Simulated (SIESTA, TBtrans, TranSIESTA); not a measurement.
# Transport through Ca(111) with the stacking steps - + - + -

Aim: how much does the transmission of Ca(111) with the stacking steps - + - + - hang on the level of theory, and what does each level cost? The current runs along the third cell vector; the first and last atoms are layers of the leads.

Program: SIESTA 5.4.2, TranSIESTA 5.4.2 and TBtrans 5.4.2. Level of theory: PBE, numerical atomic orbitals (DZP), PseudoDojo norm-conserving files converted to PSML; other levels are named step by step, in the first sound run; inputs show where later runs differ. Results are calculated unless marked as measured.

## (1) The structure

The cell holds 18 atoms: 18 Ca. Its edges and angles: a = 3.903 Å, b = 3.903 Å, c = 57.366 Å, α = 90.0°, β = 90.0°, γ = 60.0°. Regions: left electrode layer, 3 atoms (3 Ca); scattering region, 12 atoms (12 Ca); right electrode layer, 3 atoms (3 Ca). The structure's axis is c.

Structure file:

```
Ca
1.0
     3.90323    0.00000    0.00000
     1.95161    3.38030    0.00000
     0.00000    0.00000   57.36552
Ca
18
Direct
  0.00000 0.00000 0.02778
  0.33333 0.33333 0.08333
  0.66667 0.66667 0.13889
  0.00000 0.00000 0.19444
  0.33333 0.33333 0.25000
  0.66667 0.66667 0.30556
  0.33333 0.33333 0.36111
  0.66667 0.66667 0.41667
  0.33333 0.33333 0.47222
  0.66667 0.66667 0.52778
  0.33333 0.33333 0.58333
  0.66667 0.66667 0.63889
  0.00000 0.00000 0.69444
  0.33333 0.33333 0.75000
  0.66667 0.66667 0.80556
  0.00000 0.00000 0.86111
  0.33333 0.33333 0.91667
  0.66667 0.66667 0.97222
```

## (2) The electrode

First the electrode alone: a periodic run of one principal layer, saved for the self-energies. Its Fermi level is the reference for all that follows.

Input file ELEC.fdf:

```
SystemLabel ELEC
NumberOfAtoms 3
NumberOfSpecies 1
%block ChemicalSpeciesLabel
  1 20 Ca
%endblock ChemicalSpeciesLabel
LatticeConstant 1.0 Ang
%block LatticeVectors
  3.903229 0.000000 0.000000
  1.951615 3.380296 0.000000
  0.000000 0.000000 9.560920
%endblock LatticeVectors
AtomicCoordinatesFormat Ang
%block AtomicCoordinatesAndAtomicSpecies
  0.000000 0.000000 1.593487 1
  1.951615 1.126765 4.780460 1
  3.903229 2.253531 7.967434 1
%endblock AtomicCoordinatesAndAtomicSpecies
XC.Functional GGA
XC.Authors PBE
PAO.BasisSize DZP
PAO.EnergyShift 0.01 Ry
PAO.SplitNorm 0.15
Mesh.Cutoff 300 Ry
ElectronicTemperature 300 K
Spin non-polarized
MaxSCFIterations 200
SCF.MustConverge true
SCF.DM.Tolerance 0.0001
SCF.H.Tolerance 0.001 eV
SCF.Mixer.Method Pulay
SCF.Mixer.Weight 0.05
SCF.Mixer.History 10
WriteMullikenPop 1
%block kgrid.MonkhorstPack
  8 0 0 0.0
  0 8 0 0.0
  0 0 10 0.0
%endblock kgrid.MonkhorstPack
Diag.ParallelOverK true
TS.HS.Save true
TS.DE.Save true
```

Run with:

```bash
OMP_NUM_THREADS=1 mpirun -n 4 siesta ELEC.fdf > dzp.lead.out
```

The program printed:

```text
[set-up: chosen lines alone; mixer, timer, moment and ruler lines and repeats of a warning are left out throughout]
                           *  WELCOME TO SIESTA  *
reinit: Reading from file ELEC.fdf
reinit: System Label: ELEC
Semicore shell(s) with  8 electrons included in the valence for Ca
%block PAO.Basis                 # Define Basis set
# WARNING: This information might be incomplete!
Ca                    4                    # Species label, number of l-shells
 n=3   0   1                         # n, l, Nzeta
   3.189
   1.000
 n=4   0   2                         # n, l, Nzeta
   8.412      6.393
   1.000      1.000
 n=3   1   1                         # n, l, Nzeta
   3.626
   1.000
 n=4   1   1                         # n, l, Nzeta
   8.412
   1.000
%endblock PAO.Basis
siesta: System type = bulk
initatomlists: Number of atoms, orbitals, and projectors:      3    27    54
redata: Spin configuration                          = none
redata: Mesh Cutoff                                 =   300.0000 Ry
redata: Max. number of SCF Iter                     =      200
Total number of electrons:    30.000000
siesta: k-grid: Number of k-points = 360
Attempting to read DM from file... Failed...
InitMesh: MESH = 36 x 36 x 100 = 129600
InitMesh: Mesh cutoff (required, used) =   300.000   302.345 Ry
[...]
iscf     Eharris(eV)        E_KS(eV)     FreeEng(eV)     dDmax    Ef(eV) dHmax(eV)
   scf:    1    -3149.948983    -3156.139180    -3156.144256  0.453976 -3.015260  2.284363
   scf:    2    -3156.177379    -3156.158341    -3156.163428  0.010635 -3.021040  2.142447
   scf:    3    -3156.401813    -3156.292392    -3156.297595  0.144338 -3.104606  0.026425
   scf:    4    -3156.287525    -3156.290177    -3156.295389  0.018648 -3.119076  0.280747
   scf:    5    -3156.294271    -3156.292402    -3156.297604  0.016437 -3.110734  0.015495
   scf:    6    -3156.292416    -3156.292409    -3156.297611  0.000825 -3.110572  0.002522
mix: Pulay -- inversion failed, > SVD [rank/size] 3 / 5
   scf:    7    -3156.292410    -3156.292410    -3156.297611  0.000156 -3.110487  0.000029
   scf:    8    -3156.292410    -3156.292410    -3156.297611  0.000001 -3.110486  0.000026
SCF Convergence by DM+H criterion
max |DM_out - DM_in|         :     0.0000007185
max |H_out - H_in|      (eV) :     0.0000261075
SCF cycle converged after 8 iterations
[...]
siesta: E_KS(eV) =            -3156.2924
[...]
Max    0.000479    constrained
[...]
siesta: Final energy (eV):
siesta:  Band Struct. =    -806.712752
siesta:       Kinetic =    1058.421541
siesta:       Hartree =     788.598044
siesta:         Edftu =       0.000000
siesta:       Eso     =       0.000000
siesta:    Ext. field =       0.000000
siesta:         Exch. =    -551.104997
siesta:         Corr. =     -40.062578
siesta:     Bulk bias =       0.000000
siesta:   Exch.-corr. =    -591.167575
siesta:  Ion-electron =   -2885.791706
siesta:       Ion-ion =   -1526.352713
siesta:       Ekinion =       0.000000
siesta: D3 dispersion =       0.000000
siesta:         Total =   -3156.292410
siesta:         Fermi =      -3.110486
[...]
WARNING: BASIS_ENTHALPY and BASIS_HARRIS_ENTHALPY files are deprecated. They will be removed in future releases.
[...]
Mulliken Atomic Populations:
Atom #   charge [q] valence [e]  Species
     1     0.000008    9.999992  Ca
     2    -0.000016   10.000016  Ca
     3     0.000008    9.999992  Ca
--------------------
 Total     0.000000
[...]
Job completed
Job completed
```

The job ended after 1.9 s (4 MPI ranks of AMD EPYC 9B45 (Zen 5), shared host; peak memory 0.18 GiB).

Numbers from this step:

- free energy: -3156.2976 eV
- Fermi energy: -3.110 eV
- orbitals: 27
- largest coupling past the next principal layer: 0 eV

SIESTA lists orbital radii in bohr. The longest on the lead's atoms, 8.41 bohr, is 4.45 Å, so two such orbitals overlap up to 8.90 Å; the nearest atoms of layers two apart are 12.95 Å apart. The projectors of the pseudopotentials let the Hamiltonian reach a little farther than the overlap.

The open system couples each principal layer to its neighbours alone. The stored Hamiltonian has no element past the next layer.

## (3) The junction at zero bias, case PBE, DZP

This step: PBE, numerical atomic orbitals (DZP), PseudoDojo norm-conserving files converted to PSML; open system by non-equilibrium Green functions (TranSIESTA 5.4.2).

Now the junction itself. A periodic cycle gives a start, then the density is found from Green functions with open boundaries, summed on a complex contour that starts below the deepest valence shell.

Input file DEV.fdf:

```
SystemLabel DEV
NumberOfAtoms 18
NumberOfSpecies 1
%block ChemicalSpeciesLabel
  1 20 Ca
%endblock ChemicalSpeciesLabel
LatticeConstant 1.0 Ang
%block LatticeVectors
  3.903229 0.000000 0.000000
  1.951615 3.380296 0.000000
  0.000000 0.000000 57.365523
%endblock LatticeVectors
AtomicCoordinatesFormat Ang
%block AtomicCoordinatesAndAtomicSpecies
  0.000000 0.000000 1.593487 1
  1.951615 1.126765 4.780460 1
  3.903229 2.253531 7.967434 1
  0.000000 0.000000 11.154407 1
  1.951615 1.126765 14.341381 1
  3.903229 2.253531 17.528354 1
  1.951615 1.126765 20.715328 1
  3.903229 2.253531 23.902301 1
  1.951615 1.126765 27.089275 1
  3.903229 2.253531 30.276248 1
  1.951615 1.126765 33.463222 1
  3.903229 2.253531 36.650195 1
  0.000000 0.000000 39.837169 1
  1.951615 1.126765 43.024142 1
  3.903229 2.253531 46.211116 1
  0.000000 0.000000 49.398089 1
  1.951615 1.126765 52.585063 1
  3.903229 2.253531 55.772036 1
%endblock AtomicCoordinatesAndAtomicSpecies
XC.Functional GGA
XC.Authors PBE
PAO.BasisSize DZP
PAO.EnergyShift 0.01 Ry
PAO.SplitNorm 0.15
Mesh.Cutoff 300 Ry
ElectronicTemperature 300 K
Spin non-polarized
MaxSCFIterations 200
SCF.MustConverge true
SCF.DM.Tolerance 0.002
SCF.H.Tolerance 0.03 eV
TS.SCF.DM.Tolerance 0.0001
TS.SCF.H.Tolerance 2.205e-04 Ry
SCF.Mixer.Method Pulay
SCF.Mixer.Weight 0.05
SCF.Mixer.History 10
WriteMullikenPop 1
%block kgrid.MonkhorstPack
  8 0 0 0.0
  0 8 0 0.0
  0 0 2 0.0
%endblock kgrid.MonkhorstPack
%block TS.Elecs
  Left
  Right
%endblock TS.Elecs
%block TS.Elec.Left
  HS ELEC.TSHS
  DM-init bulk
  chemical-potential Left
  semi-inf-direction -A3
  electrode-position 1
  bulk true
  Eta 0.0001 eV
  Out-of-core true
  tbt.Out-of-core false
%endblock TS.Elec.Left
%block TS.Elec.Right
  HS ELEC.TSHS
  DM-init bulk
  chemical-potential Right
  semi-inf-direction +A3
  electrode-position end -1
  bulk true
  Eta 0.0001 eV
  Out-of-core true
  tbt.Out-of-core false
%endblock TS.Elec.Right
%block TS.ChemPots
  Left
  Right
%endblock TS.ChemPots
%block TS.ChemPot.Left
  mu V/2
  contour.eq
    begin
      C-Left
      T-Left
    end
%endblock TS.ChemPot.Left
%block TS.Contour.C-Left
  part circle
  from -70.0 eV + V/2 to -10 kT + V/2
  points 40
  method g-legendre
%endblock TS.Contour.C-Left
%block TS.Contour.T-Left
  part tail
  from prev to inf
  points 10
  method g-fermi
%endblock TS.Contour.T-Left
%block TS.ChemPot.Right
  mu -V/2
  contour.eq
    begin
      C-Right
      T-Right
    end
%endblock TS.ChemPot.Right
%block TS.Contour.C-Right
  part circle
  from -70.0 eV - V/2 to -10 kT - V/2
  points 40
  method g-legendre
%endblock TS.Contour.C-Right
%block TS.Contour.T-Right
  part tail
  from prev to inf
  points 10
  method g-fermi
%endblock TS.Contour.T-Right
TS.Elecs.Neglect.Principal true
TS.Contours.Eq.Pole 2.5 eV
%block TS.Contours.nEq
  neq
%endblock TS.Contours.nEq
%block TS.Contour.nEq.neq
  part line
  from -|V|/2 - 5 kT to |V|/2 + 5 kT
  delta 0.02 eV
  method mid-rule
%endblock TS.Contour.nEq.neq
Diag.ParallelOverK true
SaveElectrostaticPotential true
DM.UseSaveDM true
SolutionMethod transiesta
TS.Voltage 0 eV
TS.SCF.dQ.Converge false
TS.Contours.nEq.Eta 0.005 eV
```

Run with:

```bash
OMP_NUM_THREADS=1 mpirun -n 4 siesta DEV.fdf > dzp.scf0.out
```

The program printed:

```text
[set-up: chosen lines alone; mixer, timer, moment and ruler lines and repeats of a warning are left out throughout]
                           *  WELCOME TO SIESTA  *
reinit: Reading from file DEV.fdf
reinit: System Label: DEV
Semicore shell(s) with  8 electrons included in the valence for Ca
# WARNING: This information might be incomplete!
siesta: System type = bulk
initatomlists: Number of atoms, orbitals, and projectors:     18   162   324
redata: Spin configuration                          = none
redata: Mesh Cutoff                                 =   300.0000 Ry
redata: Max. number of SCF Iter                     =      200
Total number of electrons:   180.000000
siesta: k-grid: Number of k-points = 77
Electrode: Left has very few k-points in the semi-infinite direction, at least 20 is recommended.
ts: Voltage                                         =    0.0000 Volts
ts: Electronic temperature                          =  300.000000 K
ts: Solution method                                 =    BTD
ts:           >> Electrodes <<
ts: >> Left
ts:   Semi-infinite direction for electrode         = negative wrt. E3
ts:   Chemical shift                                =    0.000000 eV
ts:   Electronic temperature                        =  300.000000 K
ts:   Bulk H, S in electrode region                 =    T
ts: >> Right
ts:   Semi-infinite direction for electrode         = positive wrt. E3
ts:   Chemical shift                                =    0.000000 eV
ts:   Electronic temperature                        =  300.000000 K
ts:   Bulk H, S in electrode region                 =    T
ts:            >> Residual contour <<
ts:    Number of poles                              =   16
ts:          >> Equilibrium contour <<
 Left principal cell is perfect!
 Right principal cell is perfect!
Attempting to read DM, EDM from TSDE file... Failed...
Attempting to read DM from file... Failed...
transiesta: Initialization run using siesta
InitMesh: MESH = 36 x 36 x 600 = 777600
InitMesh: Mesh cutoff (required, used) =   300.000   302.345 Ry
[...]
iscf     Eharris(eV)        E_KS(eV)     FreeEng(eV)     dDmax    Ef(eV) dHmax(eV)
   scf:    1   -18899.362595   -18936.717493   -18936.752017  0.457522 -3.011838  8.421742
   scf:    2   -18902.354823   -18926.084191   -18926.119703  0.149811 -3.162531 56.102033
   scf:    3   -18932.379228   -18936.631661   -18936.666157  0.158137 -3.021850 12.068319
   scf:    4   -18936.616646   -18936.624257   -18936.658745  0.001397 -3.022840 12.263937
   scf:    5   -18938.472083   -18937.739552   -18937.774527  0.162225 -3.429614  1.556425
   scf:    6   -18937.752152   -18937.748199   -18937.783196  0.010956 -3.456234  0.461550
   scf:    7   -18937.744349   -18937.747197   -18937.782193  0.002044 -3.458732  0.501223
   scf:    8   -18937.748805   -18937.748899   -18937.783901  0.002920 -3.459650  0.134040
   scf:    9   -18937.746653   -18937.748115   -18937.783108  0.002290 -3.460747  0.509304
mix: Pulay -- inversion failed, > SVD [rank/size] 7 / 8
   scf:   10   -18937.749253   -18937.748967   -18937.783972  0.001664 -3.465555  0.131428
   scf:   11   -18937.749013   -18937.748991   -18937.783997  0.000150 -3.467818  0.109640
   scf:   12   -18937.749051   -18937.749042   -18937.784054  0.000695 -3.476157  0.010900
SCF Convergence by DM+H criterion
max |DM_out - DM_in|         :     0.0006947955
max |H_out - H_in|      (eV) :     0.0109004804
SCF cycle converged after 12 iterations
[...]
*  WELCOME TO TRANSIESTA  *
[...]
transiesta: Initializing bulk DM in electrodes.
[...]
transiesta: Charge distribution, target =    180.00000
Total charge                  [Q]  :    180.00306
Device                        [D]  :    119.77446
Left                          [E1] :    29.77699
Left                 / device [C1] :     0.22617
Right                         [E2] :    29.77699
Right                / device [C2] :     0.22545
Other                         [O]  :      0.22301
Excess charge                [dQ]  :  3.06238E-03
ts-q:         D        E1        C1        E2        C2         dQ
ts-q:   119.668    29.777     0.214    29.777     0.231 -0.110E+00
[...]
iscf     Eharris(eV)        E_KS(eV)     FreeEng(eV)     dDmax    Ef(eV) dHmax(eV)
ts-scf:    1   -21595.871402   -21596.607856   -21596.607856  0.020944 -3.476157  3.947354
ts-q:   120.696    29.777     0.332    29.777     0.224  0.103E+01
ts-scf:    2   -21567.945097   -21595.433001   -21595.433001  0.188727 -3.476157 36.842910
ts-q:   119.800    29.777     0.223    29.777     0.233  0.331E-01
ts-scf:    3   -21593.016795   -21597.124236   -21597.124236  0.176726 -3.476157  2.426816
ts-q:   119.779    29.777     0.229    29.777     0.222  0.769E-02
ts-scf:    4   -21596.944633   -21597.070045   -21597.070045  0.011282 -3.476157  0.455208
ts-q:   119.778    29.777     0.224    29.777     0.225  0.362E-02
ts-scf:    5   -21597.015105   -21597.044493   -21597.044493  0.002913 -3.476157  0.230729
ts-q:   119.776    29.777     0.225    29.777     0.226  0.333E-02
ts-scf:    6   -21597.061071   -21597.053038   -21597.053038  0.001074 -3.476157  0.066999
ts-q:   119.775    29.777     0.224    29.777     0.225  0.171E-02
ts-scf:    7   -21597.031116   -21597.042401   -21597.042401  0.000511 -3.476157  0.012941
ts-q:   119.776    29.777     0.224    29.777     0.224  0.588E-03
ts-scf:    8   -21597.021274   -21597.032054   -21597.032054  0.000793 -3.476157  0.020335
ts-q:   119.776    29.777     0.224    29.777     0.224  0.955E-03
ts-scf:    9   -21597.031680   -21597.031807   -21597.031807  0.000633 -3.476157  0.018395
ts-q:   119.776    29.777     0.223    29.777     0.224  0.828E-04
ts-scf:   10   -21597.019409   -21597.025784   -21597.025784  0.000355 -3.476157  0.025850
ts-q:   119.776    29.777     0.224    29.777     0.223  0.293E-03
ts-scf:   11   -21597.028041   -21597.026874   -21597.026874  0.000100 -3.476157  0.013916
ts-q:   119.776    29.777     0.224    29.777     0.223  0.556E-03
ts-scf:   12   -21597.030169   -21597.028473   -21597.028473  0.000113 -3.476157  0.001596
ts-q:   119.776    29.777     0.224    29.777     0.223  0.579E-03
ts-scf:   13   -21597.028172   -21597.028318   -21597.028318  0.000084 -3.476157  0.001789
SCF Convergence by DM+H criterion
max |DM_out - DM_in|         :     0.0000840401
max |H_out - H_in|      (eV) :     0.0017888695
     Q(TS) - Q(dev)          :     0.0005785908
SCF cycle converged after 13 iterations
[...]
siesta: E_KS(eV) =           -18937.7967
[...]
Max    0.018242    constrained
[...]
Max    0.016651    constrained
[...]
transiesta: Charge distribution, target =    180.00000
Total charge                  [Q]  :    180.00058
Device                        [D]  :    119.77623
Left                          [E1] :    29.77699
Left                 / device [C1] :     0.22405
Right                         [E2] :    29.77699
Right                / device [C2] :     0.22332
Other                         [O]  :      0.22301
Excess charge                [dQ]  :  5.78591E-04
[...]
siesta: Final energy (eV):
siesta:  Band Struct. =   -4908.128174
siesta:       Kinetic =    6350.948588
siesta:       Hartree =    4663.938087
siesta:         Edftu =       0.000000
siesta:       Eso     =       0.000000
siesta:    Ext. field =       0.000000
siesta:         Exch. =   -3306.687155
siesta:         Corr. =    -240.383410
siesta:     Bulk bias =       0.000000
siesta:   Exch.-corr. =   -3547.070564
siesta:  Ion-electron =  -17247.638746
siesta:       Ion-ion =   -9157.974070
siesta:       Ekinion =       0.000000
siesta: D3 dispersion =       0.000000
siesta:         Total =  -18937.796706
ts:         E-dN  =       0.000000
ts:     Band Stru =   -3270.370859
ts:       Kinetic =    4235.311347
ts:      Ion-elec =  -17791.233118
ts:         Total =  -21597.028318
siesta:         Fermi =      -3.476157
[...]
WARNING: BASIS_ENTHALPY and BASIS_HARRIS_ENTHALPY files are deprecated. They will be removed in future releases.
[...]
Mulliken Atomic Populations:
Atom #   charge [q] valence [e]  Species
     1     0.000008    9.999992  Ca
     2    -0.000126   10.000126  Ca
     3    -0.000399   10.000399  Ca
     4     0.003465    9.996535  Ca
     5     0.004351    9.995649  Ca
     6    -0.004677   10.004677  Ca
     7    -0.001860   10.001860  Ca
     8    -0.001076   10.001076  Ca
     9    -0.001004   10.001004  Ca
    10    -0.001875   10.001875  Ca
    11    -0.004717   10.004717  Ca
    12     0.004448    9.995552  Ca
    13     0.003211    9.996789  Ca
    14     0.000450    9.999550  Ca
    15    -0.000624   10.000624  Ca
    16    -0.000046   10.000046  Ca
    17    -0.000114   10.000114  Ca
    18     0.000008    9.999992  Ca
--------------------
 Total    -0.000579
[...]
Job completed
Job completed
```

It took 17 s on 4 MPI ranks; peak memory 0.92 GiB.

This step gave:

* orbitals: 162
* excess charge of the open region: 5.79e-4 e

The open region is not held to a fixed charge; it ends 5.8e-4 electron over neutrality, which is small.

(Part 1 of 5 ends here.)

[Logs are printed without paths, hosts, clocks, repeated set-up lines and the standing remarks that a program may print on its own settings, such as how far it seeks lower states.]

[Hosts, paths, dates, database ids (printed as entryN), source tags and the programs' standing remarks are cut or masked in the printed files.]

[The hand estimate by Mott's formula is printed only where it lies within 25 % of the full integral.]
